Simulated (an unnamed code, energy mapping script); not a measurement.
## CrSe2 in the CdI2 structure: exchange couplings from total energies

Wanted: the magnetic order of CrSe2 in the CdI2 structure, its couplings and an estimate of its ordering temperature, by PBE+U (3.5 eV).

Method: PBE with U = 3.5 eV on Cr d, ortho-atomic projectors; plane waves, U on orthogonalised atomic orbitals unless named otherwise, collinear spin, no spin–orbit coupling, in the unnamed code.

### 1. The structure

Symmetry: P-3m1, No. 164, trigonal system. Conventional cell: a = 3.549 Å, b = 3.549 Å, c = 5.444 Å, α = 90.00°, β = 90.00°, γ = 120.00°. Nearest to Cr lie 6 Se at 2.50 Å. Nearest to Se lie 3 Cr at 2.50 Å. CdI2 prototype, lattice guessed from radii. Farther neighbours and most contacts between anions are not listed.

As a file:

```cif
data_structure
_symmetry_space_group_name_H-M 'P-3m1'
_symmetry_Int_Tables_number 164
_cell_length_a 3.5490
_cell_length_b 3.5490
_cell_length_c 5.4437
_cell_angle_alpha 90.000
_cell_angle_beta 90.000
_cell_angle_gamma 120.000
_cell_volume 59.38
loop_
_atom_site_label
_atom_site_type_symbol
_atom_site_symmetry_multiplicity
_atom_site_Wyckoff_symbol
_atom_site_fract_x
_atom_site_fract_y
_atom_site_fract_z
_atom_site_occupancy
Cr1 Cr 1 a 0.00000 0.00000 0.00000 1
Se1 Se 2 d 0.33333 0.66667 0.26455 1
```

This cell was built for the study (CdI2 prototype, lattice guessed from radii), not taken from an experiment; the compound need not form in this structure.

The cell was relaxed beforehand in the unnamed code under PBE with U = 2.8 eV on Cr d, ortho-atomic projectors, D3(BJ) dispersion, from parallel moments.

The U corrects the self-interaction that lets semilocal functionals spread d and f electrons too far. Its value here is typed, not computed.

### 2. Which atoms carry moments

One run in the crystal's own cell, under PBE with U = 3.32 eV on Cr d, ortho-atomic projectors, shows which elements keep a moment. Transition or f elements with 0.3 μB or more enter the spin model; moments induced on other atoms do not.

input.yaml

```yaml
crystal:
  lattice:
    - [3.549048734, 0.0, 0.0]
    - [-1.774524367, 3.073566363, 0.0]
    - [0.0, 0.0, 5.443704913]
  atoms:
    - { symbol: Cr, position: [0.0, 0.0, 0.0], spin: 3.0 }
    - { symbol: Se, position: [0.333333333, 0.666666667, 0.264552656] }
    - { symbol: Se, position: [0.666666667, 0.333333333, 0.735447344] }
magnetization:
  spin_polarized: true
kpoints:
  mp_grid: { grid: [8, 8, 5] }
hamiltonian:
  xc: pbe
  hubbard:
    sites: [{ species: Cr, l: d, u_eff: 3.32 }]
    projectors: ortho-atomic
scf:
  occupations: { method: fermi_dirac, width: 0.05 }
output:
  eigenvalues: true
```

Started as:

```sh
> dft run input.yaml --threads 4 --pin off --max-ram 8192MiB --backend cpu --events-out ev --progress --plain --runs-dir out
```

Numbers of over 12 decimals in the logs are rounded to 6 here.

Output:

```text
Engine: dft, aarch64-unknown-linux-gnu
Pseudopotentials: kind: paw
Pseudopotential: Cr, paw, valence charge 14, recommended cutoff 420 eV (normal), Cr.paw
Pseudopotential: Se, paw, valence charge 16, recommended cutoff 420 eV (normal), Se.paw
Functional definition: PBE
  parameter kappa = 0.804
  parameter beta = 0.066725
  exchange = pbe_x(kappa = kappa, mu = beta*pi^2/3)
  correlation = pbe_c(beta = beta)
Crystal: 3 atoms, lattice volume = 59.381 Å³
Basis set: ecut = 420 eV, 1141 PW (Γ)
Bands: 30, of which v1, the nominal top of the filled ones, is band 23 counted from 1 (22 counted from 0)
Symmetry: 12 space group operations
Space group: P-3m1 (ITA 164), of the structure as read, at distance tolerance 3.9e-5 Å
Magnetic group: BNS 164.85 (UNI 1315), of the structure as read, at distance tolerance 3.9e-5 Å
k-points: 40 of 320
Non-local potential: Cr, projectors of the file, l = 0: 3, l = 1: 2, l = 2: 3, l = 3: 1
Non-local potential: Se, projectors of the file, l = 0: 2, l = 1: 2, l = 2: 3, l = 3: 1
PAW form: soft (Blöchl's): semilocal exchange-correlation on the pseudo side does not see the compensation charge
PAW one-centre angular grid: Cr, 590 points (default); XC on 64 Gauss nodes
PAW one-centre angular grid: Se, 590 points (default); XC on 64 Gauss nodes
Initial density: superposition of atomic densities (chi_scale 0.1, normalization cell, long waves kept (reshape's long-wave potential 0.04 eV rms))
Starting moments: Σ|m| = 3 μB on 1 of 3 sites
Initial wavefunctions: pseudopotential atomic-orbital guess
Functional: x = pbe(κ = 0.804, μ = 0.219515), c = pbe(β = 0.066725)
SCF iter   1: F=—  HF=-14314.707750 eV  |F-HF|=—  |Δ(HF+E_count)|=         —  Δρ=2.92e-2 (↑2.92e-2 ↓2.54e-2)  dr2=2.02e0  dr2_m=2.03e-1  M=2.650 μB ∫|m|=3.864 μB  β_m=1.00  ethr=3.10e-3  ⟨swp⟩=5.3  Hψ=8793  notcnv=0
preconditioner: auto → Kerker (q_TF=auto, 2.615 Å⁻¹)  [metal: Δε(μ)=0.024 eV  Ē_g=9.590 eV  σ=0.050 eV  W_gap=0.12  n_scr=22 (ndim 8)  ℏωp=20.4 eV  f_vac=0.005  D(μ)=1.84/eV (n_scr^D=22)]
spin=Collinear: Kerker preconditioning applied to the charge; magnetization (m = ρ↑ − ρ↓) channel mixes plain (no charge-response kernel on spin).
SCF iter   2: F=—  HF=-14315.044966 eV  |F-HF|=—  |Δ(HF+E_count)|=   3.37e-1  Δρ=1.65e-2 (↑1.65e-2 ↓1.57e-2)  dr2=1.23e0  dr2_m=1.18e-2  M=2.529 μB ∫|m|=4.176 μB  β_m=1.00  ethr=3.10e-3  ⟨swp⟩=2.0  Hψ=3460  notcnv=0  defer=132
SCF iter   3: F=—  HF=-14314.837507 eV  |F-HF|=—  |Δ(HF+E_count)|=   2.07e-1  Δρ=4.23e-3 (↑3.79e-3 ↓4.23e-3)  dr2=7.69e-2  dr2_m=2.63e-3  M=2.493 μB ∫|m|=4.279 μB  β_m=1.00  ethr=2.68e-3  ⟨swp⟩=2.1  Hψ=3253  notcnv=0  defer=132
[...]
SCF iter  13: F=—  HF=-14314.981265 eV  |F-HF|=—  |Δ(HF+E_count)|=   9.02e-7  Δρ=2.80e-5 (↑2.80e-5 ↓9.87e-6)  dr2=5.79e-7  dr2_m=8.08e-8  M=2.528 μB ∫|m|=4.108 μB  β_m=0.78  ethr=1.49e-8  ⟨swp⟩=2.0  Hψ=4086  notcnv=0  defer=137
SCF iter  14: F=—  HF=-14314.981264 eV  |F-HF|=—  |Δ(HF+E_count)|=   2.79e-7  Δρ=1.46e-5 (↑1.46e-5 ↓6.87e-6)  dr2=2.51e-7  dr2_m=1.11e-8  M=2.528 μB ∫|m|=4.108 μB  β_m=0.89  ethr=1.26e-9  ⟨swp⟩=2.0  Hψ=4006  notcnv=0  defer=137
iter 15 met the thresholds in force, and the SCF goes on: an eigenvalue changes by 1.47 meV, over its tolerance of 0.50 meV (output.eigenvalues, Limitations)
SCF iter  15: F=-14314.981264 eV  HF=-14314.981264 eV  |F-HF|=6.47e-8  |Δ(HF+E_count)|=   2.42e-8  Δρ=6.06e-6 (↑6.06e-6 ↓2.51e-6)  dr2=8.18e-8  dr2_m=2.44e-9  M=2.528 μB ∫|m|=4.108 μB  β_m=0.95  ethr=2.17e-10  ⟨swp⟩=6.1  Hψ=8014  notcnv=0
SCF iter  16: F=-14314.981264 eV  HF=-14314.981264 eV  |F-HF|=1.67e-9  |Δ(HF+E_count)|=   5.63e-9  Δρ=9.75e-7 (↑9.75e-7 ↓6.60e-7)  dr2=4.27e-9  dr2_m=7.26e-11  M=2.528 μB ∫|m|=4.108 μB  ethr=1.78e-10  ⟨swp⟩=1.0  Hψ=5027  notcnv=0
SCF 1 converged in 16 iterations: F = -14314.981264 eV  dr2 = 4.27e-9
[...]
SCF converged after 16 iterations
an eigenvalue changed by more than its tolerance at an iteration that met the thresholds in force, so the SCF went on 1 time: the last check found none over its tolerance
Magnetization: 2.5278 μB (24.2639 up, 21.7361 down)
Absolute magnetization: 4.0712 μB (∫|ρ↑−ρ↓|, with the PAW one-centre terms)
Spin contamination: 0.5115 ħ² per cell (⟨S²⟩ above its minimum at these occupations)
Per-site moments (μB) at R_I (Å): [(2.979119, 1.033113), (-0.279009, 1.033113), (-0.279009, 1.033113)]
Free energy (F): -14314.981264 eV
Harris-Foulkes:  -14314.981264 eV  (|F-HF|=1.67e-9)
Internal energy: -14314.967503 eV  (E = F + TS)
E sigma→0 (E₀):  -14314.974384 eV
Entropy (-TS):   -0.013761 eV (-4.587 meV/atom)
Fermi energy:    10.156222 eV
--- Per-component energies (eV) ---
  E_band       = -949.597686
  E_kinetic    = 579.474284
  E_local      = -6225.035527  (includes V_loc(G=0)·N_el)
  E_nonlocal   = -1108.023996
  E_hartree    = 2993.886712
  E_xc         = -347.444056
  E_vxc        = -373.609554  (∫ρ·V_xc dr)
  E_hubbard    = 1.944002  (on-site DFT+U / exact-exchange correction)
  E_vhub       = -4.160537  (the Hubbard potential's part of the band-sum identity)
  E_paw        = -5020.908052  (= ΣΔE_a)
  E_vpaw       = 193.987407  (= ΣTr[D̂ρ^β])
  E_aug_tail   = -0.000854  (compensation charges beyond the density's cutoff)
  E_ewald      = -5188.860016
  E_smearing   = -0.013761  (= −TS)
  E_closure    = -0.000000  (closes the sum)
  Σ components = -14314.981264   (vs F -14314.981264, Δ=0.00e0)
--- Band table (eV; the first three rows and the last of 80) ---
  k-point 0 ↑: bands = [... 19 lower, 8.2290, 8.2290, 8.5083, 11.2484, 11.2484, 11.9098, 12.8190, 12.8190, ... 3 higher]
  k-point 1 ↑: bands = [... 19 lower, 8.2252, 8.2252, 8.4707, 11.0696, 11.0696, 11.1228, 13.0524, 13.0524, ... 3 higher]
  k-point 2 ↑: bands = [... 19 lower, 8.2197, 8.2197, 8.2987, 9.9563, 10.8374, 10.8374, 13.3825, 13.3825, ... 3 higher]
  k-point 39 ↓: bands = [... 19 lower, 7.5317, 9.1524, 9.3766, 13.8320, 14.2714, 14.3547, 14.5452, 15.0167, ... 3 higher]
Occupation matrices written to <dir>
```

Wall time 3.5 s (4 threads of Arm Neoverse V1, shared host); peak memory 0.45 GiB.

Spin moment in the sphere by atom:

| atom | spin moment in the sphere (μB) |
| --- | --- |
| Cr1 | 2.98 |
| Se2 | -0.28 |
| Se3 | -0.28 |

The run ends ferromagnetic; Cr carries the moments.

### 3. A run to fix the orbital filling

A corrected shell can settle in several orbital fillings. One parallel run, with an occupation width a fifth wider than the orders use, therefore is to supply the occupation matrices. All orders start from them.

input.yaml, the sections that differ from step 2:

```yaml
kpoints:
  mp_grid: { grid: [10, 10, 6] }
hamiltonian:
  xc: pbe
  hubbard:
    sites: [{ species: Cr, l: d, u_eff: 3.5 }]
    projectors: ortho-atomic
scf:
  occupations: { method: fermi_dirac, width: 0.06 }
# crystal, magnetization, output: as in step 2
```

Output:

```text
[...]
Crystal: 3 atoms, lattice volume = 59.381 Å³
Basis set: ecut = 420 eV, 1141 PW (Γ)
Bands: 30, of which v1, the nominal top of the filled ones, is band 23 counted from 1 (22 counted from 0)
Symmetry: 12 space group operations
[...]
k-points: 72 of 600
[...]
Starting moments: Σ|m| = 3 μB on 1 of 3 sites
[...]
SCF iter   1: F=—  HF=-14314.584505 eV  |F-HF|=—  |Δ(HF+E_count)|=         —  Δρ=2.92e-2 (↑2.92e-2 ↓2.54e-2)  dr2=2.05e0  dr2_m=2.04e-1  M=2.686 μB ∫|m|=3.901 μB  β_m=1.00  ethr=3.10e-3  ⟨swp⟩=5.3  Hψ=15652  notcnv=0
[...]
SCF iter  18: F=-14314.881342 eV  HF=-14314.881342 eV  |F-HF|=6.37e-10  |Δ(HF+E_count)|=   5.73e-8  Δρ=6.60e-7 (↑6.60e-7 ↓3.29e-7)  dr2=8.06e-10  dr2_m=3.10e-11  M=2.557 μB ∫|m|=4.140 μB  ethr=2.85e-11  ⟨swp⟩=1.0  Hψ=12314  notcnv=0
SCF 1 converged in 18 iterations: F = -14314.881342 eV  dr2 = 8.06e-10
[...]
SCF converged after 18 iterations
[...]
Magnetization: 2.5570 μB (24.2785 up, 21.7215 down)
Absolute magnetization: 4.1031 μB (∫|ρ↑−ρ↓|, with the PAW one-centre terms)
[...]
Per-site moments (μB) at R_I (Å): [(3.003577, 1.033113), (-0.279612, 1.033113), (-0.279612, 1.033113)]
Free energy (F): -14314.881342 eV
[...]
Internal energy: -14314.865108 eV  (E = F + TS)
E sigma→0 (E₀):  -14314.873225 eV
Entropy (-TS):   -0.016235 eV (-5.412 meV/atom)
Fermi energy:    10.191653 eV
[...]
--- Band table (eV; the first three rows and the last of 144) ---
  k-point 0 ↑: bands = [... 19 lower, 8.1751, 8.1751, 8.4478, 11.2479, 11.2479, 11.9111, 12.8098, 12.8098, ... 3 higher]
  k-point 1 ↑: bands = [... 19 lower, 8.1727, 8.1727, 8.4277, 11.1148, 11.1148, 11.3298, 12.9822, 12.9822, ... 3 higher]
  k-point 2 ↑: bands = [... 19 lower, 8.1684, 8.1684, 8.3426, 10.2647, 10.8968, 10.8968, 13.2858, 13.2858, ... 3 higher]
  k-point 71 ↓: bands = [... 19 lower, 7.1542, 9.3311, 9.4079, 14.1125, 14.2440, 14.4746, 14.7348, 15.0083, ... 3 higher]
Occupation matrices written to <dir>
```

Run time: 7.2 s. Hardware: 4 threads; peak memory 0.52 GiB.

Read from the output:

```yaml
final_state: ferromagnetic
electrons_in_the_corrected_shells: 4.846 e
largest_moment: 3.004 μB
```

### 4. Order 1: parallel, cell A of 6 atoms

The parallel order is the zero of energy for this cell and mesh.

input.yaml

```yaml
crystal:
  lattice:
    - [-3.549048734, 0.0, 0.0]
    - [0.0, 0.0, -5.443704913]
    - [0.0, -6.147132726, 0.0]
  atoms:
    - { symbol: Cr, position: [0.5, 0.0, 0.5], spin: 3.0 }
    - { symbol: Cr, position: [0.0, 0.0, 0.0], spin: 3.0 }
    - { symbol: Se, position: [0.500000001, 0.735447344, 0.166666666] }
    - { symbol: Se, position: [0.0, 0.735447344, 0.666666666] }
    - { symbol: Se, position: [0.0, 0.264552656, 0.333333334] }
    - { symbol: Se, position: [0.499999999, 0.264552656, 0.833333334] }
magnetization:
  spin_polarized: true
kpoints:
  mp_grid: { grid: [9, 6, 5] }
hamiltonian:
  xc: pbe
  hubbard:
    sites:
      - { species: Cr, l: d, u_eff: 3.5 }
      - { site: 0, l: d, u_eff: 3.5, starting_ns: [{ spin: up, occupation_matrix: cr1_major }, { spin: down, occupation_matrix: cr1_minor }] }
      - { site: 1, l: d, u_eff: 3.5, starting_ns: [{ spin: up, occupation_matrix: cr1_major }, { spin: down, occupation_matrix: cr1_minor }] }
    projectors: ortho-atomic
    occupation_matrices:
      cr1_major:
        matrix:
          - [0.969, 0.0, 0.0, 0.0, 0.0]
          - [0.0, 0.712, 0.0, 0.0, -0.167]
          - [0.0, 0.0, 0.712, -0.167, 0.0]
          - [0.0, 0.0, -0.167, 0.856, 0.0]
          - [0.0, -0.167, 0.0, 0.0, 0.856]
      cr1_minor:
        matrix:
          - [0.064, 0.0, 0.0, 0.0, 0.0]
          - [0.0, 0.203, 0.0, 0.0, 0.097]
          - [0.0, 0.0, 0.203, 0.097, 0.0]
          - [0.0, 0.0, 0.097, 0.135, 0.0]
          - [0.0, 0.097, 0.0, 0.0, 0.135]
scf:
  occupations: { method: fermi_dirac, width: 0.05 }
output:
  eigenvalues: true
  write_density: true
  write_potential: true
  elf: true
  volumetric_format: npy
```

Output:

```text
[...]
Crystal: 6 atoms, lattice volume = 118.762 Å³
Basis set: ecut = 420 eV, 2313 PW (Γ)
Bands: 59, of which v1, the nominal top of the filled ones, is band 46 counted from 1 (45 counted from 0)
Symmetry: 8 space group operations
[...]
k-points: 80 of 270
[...]
Starting moments: Σ|m| = 6 μB on 2 of 6 sites
[...]
SCF iter   1: F=—  HF=-28629.701928 eV  |F-HF|=—  |Δ(HF+E_count)|=         —  Δρ=3.09e-2 (↑3.09e-2 ↓2.55e-2)  dr2=3.64e0  dr2_m=4.39e-1  M=5.526 μB ∫|m|=7.463 μB  β_m=1.00  ethr=3.10e-3  ⟨swp⟩=5.9  Hψ=31369  notcnv=0  defer=19
[...]
SCF iter  14: F=-28629.755831 eV  HF=-28629.755831 eV  |F-HF|=1.79e-8  |Δ(HF+E_count)|=   2.12e-8  Δρ=3.91e-6 (↑3.91e-6 ↓1.00e-6)  dr2=2.61e-8  dr2_m=4.42e-9  M=5.109 μB ∫|m|=8.282 μB  ethr=1.09e-10  ⟨swp⟩=2.0  Hψ=17456  notcnv=0
SCF 1 converged in 14 iterations: F = -28629.755831 eV  dr2 = 2.61e-8
[...]
SCF converged after 14 iterations
Magnetization: 5.1088 μB (48.5544 up, 43.4456 down)
Absolute magnetization: 8.2084 μB (∫|ρ↑−ρ↓|, with the PAW one-centre terms)
[...]
Per-site moments (μB) at R_I (Å): [(3.003653, 1.033113), (3.003653, 1.033113), (-0.280257, 1.033113), (-0.280257, 1.033113), (-0.280257, 1.033113), (-0.280257, 1.033113)]
Free energy (F): -28629.755831 eV
[...]
Internal energy: -28629.731034 eV  (E = F + TS)
E sigma→0 (E₀):  -28629.743433 eV
Entropy (-TS):   -0.024798 eV (-4.133 meV/atom)
Fermi energy:    10.183862 eV
[...]
--- Specified on-site occupations, and those of the state reported ---
  electrons in the specified blocks: 9.6900 specified, 9.6916 found
  site 0 (l=d) ↑: largest change of an orbital's occupation 0.0019; electrons 4.1050 specified, 4.1054 found; spectral distance 0.0020
[...]
site 0 (l=d) ↓: largest change of an orbital's occupation 0.0008; electrons 0.7400 specified, 0.7404 found; spectral distance 0.0008
[...]
--- Band table (eV; the first three rows and the last of 160) ---
  k-point 0 ↑: bands = [... 42 lower, 8.4141, 8.4507, 8.4836, 8.8337, 9.1214, 11.2460, 11.2485, 11.9138, ... 9 higher]
  k-point 1 ↑: bands = [... 42 lower, 8.1165, 8.3980, 8.6205, 9.2668, 9.3669, 10.5510, 11.0313, 11.4986, ... 9 higher]
  k-point 2 ↑: bands = [... 42 lower, 8.0123, 8.2371, 8.9529, 9.5159, 9.8635, 9.8891, 10.5152, 10.6366, ... 9 higher]
  k-point 79 ↓: bands = [... 42 lower, 9.7002, 9.7128, 13.1049, 13.2165, 14.0194, 14.0290, 14.5258, 14.5900, ... 9 higher]
Occupation matrices written to <dir>
```

Run time: 25 s. Hardware: 4 threads; peak memory 1.1 GiB; 96 s of CPU time.

Spin moment in the sphere by atom:

| atom | spin moment in the sphere (μB) |
| --- | --- |
| Cr1 | 3.00 |
| Cr2 | 3.00 |
| Se3 | -0.28 |
| Se4 | -0.28 |
| Se5 | -0.28 |
| Se6 | -0.28 |

The run ends ferromagnetic.

Spin density in the bc plane at fractional x = 0.000, with atoms of Cr and Se within 0.2 Å of it.

Ten even steps from '_' (-0.1 e/Å³) to '@' (4.1 e/Å³), each cell a mean:
```
##--..____________________..==
::..__________________________
______________________________
______________________________
______________________________
______________________________
______________________________
______________________________
______________________________
______________________________
______________________________
______________________________
______________________________
______________________________
--..______________________..--
@@==..____________________::##
```
Columns run along b (5.4 Å), rows up along c (6.1 Å). Atoms in or near the plane, at fractional coordinates: Cr at (0.00, 0.00), Se at (0.74, 0.67), Se at (0.26, 0.33).

ELF in the bc plane at fractional x = 0.000, with atoms of Cr and Se within 0.2 Å of it. It is the smooth field of the valence electrons, not physical close to the nuclei.

Ten even steps from '0' (0.01) to '9' (0.93), each cell a mean:
```
973110000011148
531110001355323
111110014788852
211000037887875
200000058842576
200000058842576
212221137876775
235666314777763
367778741245431
467547872001101
466226872000001
477557861000001
258888740001111
224776410011112
742232100011137
983110000001169
```
Columns run along b (5.4 Å), rows up along c (6.1 Å). Atoms in or near the plane, at fractional coordinates: Cr at (0.00, 0.00), Se at (0.74, 0.67), Se at (0.26, 0.33).

[end of part 1 of 2]

[Logs and program files are shortened in this print: banners, set-up blocks, solver, clock and traceback lines can be left out without a mark of their own.]

[Logs are printed without paths, hosts, clocks, repeated set-up lines and the standing remarks that a program may print on its own settings, such as how far it seeks lower states.]

[Hosts, paths, dates, database ids (printed as entryN), source tags and the programs' standing remarks are cut or masked in the printed files.]

[Where a cell is said to come from a database of computed structures, the database is the Materials Project.]
